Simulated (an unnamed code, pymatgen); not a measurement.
## What does CuRe look like in a diffractometer?

Space group P-6m2 (no. 187), a = 2.6721 Å, c = 4.4436 Å.

```
site  atom    x    y    z
  1b    Re    0    0  1/2
  1e    Cu  2/3  1/3    0
```

A made-up structure: cell and coordinates come from a PBE relaxation of a made-up starting structure.

Q: Which lines appear with neutrons of λ = 1 Å between 0° and 80°, and how strong are they (all lines; no thermal factor)?

| 2θ (°) | d (Å) | I | hkl |
| --- | --- | --- | --- |
| 12.921 | 4.4436 | 0.8 | 001 |
| 24.956 | 2.3141 | 21.5 | 100 |
| 26.011 | 2.2218 | 25.9 | 002 |
| 28.199 | 2.0525 | 100.0 | 101 |
| 36.356 | 1.6027 | 21.2 | 102 |
| 39.457 | 1.4812 | 0.1 | 003 |
| 43.954 | 1.3361 | 29.5 | 110 |
| 46.006 | 1.2795 | 0.4 | 111 |
| 47.255 | 1.2475 | 39.1 | 103 |
| 51.205 | 1.1571 | 5.8 | 200 |
| 51.785 | 1.1450 | 44.6 | 112 |
| 53.043 | 1.1197 | 32.3 | 201 |
| 53.498 | 1.1109 | 7.1 | 004 |
| 58.315 | 1.0262 | 9.4 | 202 |
| 59.902 | 1.0015 | 9.1 | 104 |
| 60.528 | 0.9921 | 0.3 | 113 |
| 66.507 | 0.9118 | 22.9 | 203 |
| 68.472 | 0.8887 | 0.0 | 005 |
| 69.731 | 0.8747 | 7.3 | 210 |
| 71.270 | 0.8582 | 41.7 | 211 |
| 71.654 | 0.8542 | 27.6 | 114 |
| 74.122 | 0.8296 | 19.9 | 105 |
| 75.810 | 0.8139 | 13.1 | 212 |
| 77.210 | 0.8013 | 6.4 | 204 |

The strongest lines are 101 at 28.20°, 112 at 51.78° and 211 at 71.27°. Calculated with pymatgen: kinematic powder neutron diffraction, constant wavelength, bound coherent scattering lengths of natural elements, Lorentz factor 1/(sin² θ cos θ), nuclear scattering alone.

Intensity goes as |F|² × multiplicity × Lorentz factor, with F = Σ b exp(−B s²) × Σ exp 2πi(hx + ky + lz) over the elements, s = sin θ/λ (b in fm):

| hkl | s (Å⁻¹) | Re: b·T × phase sum | Cu: b·T × phase sum | abs F | m | L | I |
| --- | --- | --- | --- | --- | --- | --- | --- |
| 101 | 0.244 | 9.20 × (-1.00) | 7.72 × (-0.50-0.87i) | 14.7 | 12 | 17.4 | 100.0 |
| 200 | 0.432 | 9.20 × (1.00) | 7.72 × (-0.50+0.87i) | 8.6 | 6 | 5.9 | 5.8 |
| 201 | 0.447 | 9.20 × (-1.00) | 7.72 × (-0.50+0.87i) | 14.7 | 12 | 5.6 | 32.3 |

For 101, |F| is 87 % of what all atoms in phase would give; for 200 it is 51 %.

Measured cost of the runs behind these results (CuRe), all on 4 threads of Arm Neoverse V2, shared host:

| program | run | level | atoms | k-mesh | cutoff | wall time |
| --- | --- | --- | --- | --- | --- | --- |
| pymatgen | neutron powder pattern | – | – | – | – | 1.2 s |
| unnamed code | cell relaxation | PBE, spin-polarised | 2 | 11×11×6 | 420 eV | 14 s |

[Logs are printed without paths, hosts, clocks, repeated set-up lines and the standing remarks that a program may print on its own settings, such as how far it seeks lower states.]

[A formula made up here can match a known compound.]
